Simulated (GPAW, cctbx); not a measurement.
## GaP under hydrostatic strain (PBE): the 111 structure factor

Question: how do the X-ray and electron structure factors of 111 follow the lattice constant, and does the bonding part keep its size?

GaP (F-43m, 8 atoms in the cube) is run at 7 fixed lattice constants; settings at the smallest: PBE, 600 eV, 7×7×7 k-points, Fermi–Dirac width 0.02 eV. All densities: GPAW, PBE, all-electron density rebuilt from PAW, static atoms, no spin–orbit coupling; “free” means superposed spherical PBE atoms. F and V are absolute values.

| a (Å) | d (Å) | F free (e) | F crystal (e) | ΔF (e) | V free (V) | V crystal (V) | Δρ at the bond midpoint (e/Å³) |
| --- | --- | --- | --- | --- | --- | --- | --- |
| 5.2896 | 3.0540 | 114.32 | 114.87 | +0.55 | 6.968 | 6.763 | +0.15 |
| 5.4439 | 3.1430 | 115.17 | 115.66 | +0.49 | 6.525 | 6.345 | +0.14 |
| 5.5100 | 3.1812 | 115.52 | 115.98 | +0.46 | 6.347 | 6.177 | +0.14 |
| 5.5816 | 3.2225 | 115.89 | 116.33 | +0.43 | 6.161 | 6.001 | +0.13 |
| 5.6533 | 3.2639 | 116.26 | 116.67 | +0.41 | 5.981 | 5.831 | +0.13 |
| 5.7304 | 3.3084 | 116.64 | 117.02 | +0.38 | 5.796 | 5.656 | +0.12 |

**Problem.** Fit |V(111)| of the crystal against a and predict it at a = 5.3722 Å.

Take x = a − 5.5. Least squares by hand for |V| = A + B·x, n = 6: Σx = 0.20880, Σy = 36.7730, Σx² = 0.130759, Σxy = 0.9696. B = (nΣxy − ΣxΣy)/(nΣx² − (Σx)²) = -2.5111, A = (Σy − BΣx)/n = 6.2162. Residuals: +0.018, -0.012, -0.014, -0.010, 0.000, +0.018 V.

At x = -0.1278 the line gives 6.537 V.

A parabola through the same points has an x² coefficient of +0.6728 (r.m.s. residual 0.000, against 0.014 for the line) and gives 6.536 V.

The withheld run gives 6.535 V: the line misses by +0.002 and the parabola by +0.001 V, on a range of 1.107 V across the series. The line's close hit is chance: its residuals are curved and cross zero near this point. Its full row: a (Å) 5.3722, d (Å) 3.1016, F free (e) 114.78, F crystal (e) 115.30, ΔF (e) +0.52, V free (V) 6.726, V crystal (V) 6.535, Δρ at the bond midpoint (e/Å³) +0.14.

|V| falls by 0.138 V, or 2.2 %, for each per cent of expansion. The bonding part ΔF goes from +0.55 e at the smallest cell to +0.38 e at the largest, so it shrinks as the cell expands. In V it is worth -2.9 to -2.4 %.

Wall times in the study that this comes from, which may hold more runs than are used here (GaP), all on 1 thread of Intel Xeon at 2.80GHz (Skylake/Cascade Lake), shared host:

| program | run | level | atoms | k-mesh | cutoff | runs | wall time |
| --- | --- | --- | --- | --- | --- | --- | --- |
| GPAW | SCF and density | PBE | 2 | 7×7×7 | 600 eV | 7 | 13 to 16 s each |
| cctbx | structure factors | – | – | – | – | 7 | 0.4 to 0.94 s each |

Each time is that of one step. Some steps read the files of earlier runs, which need not all be listed here.
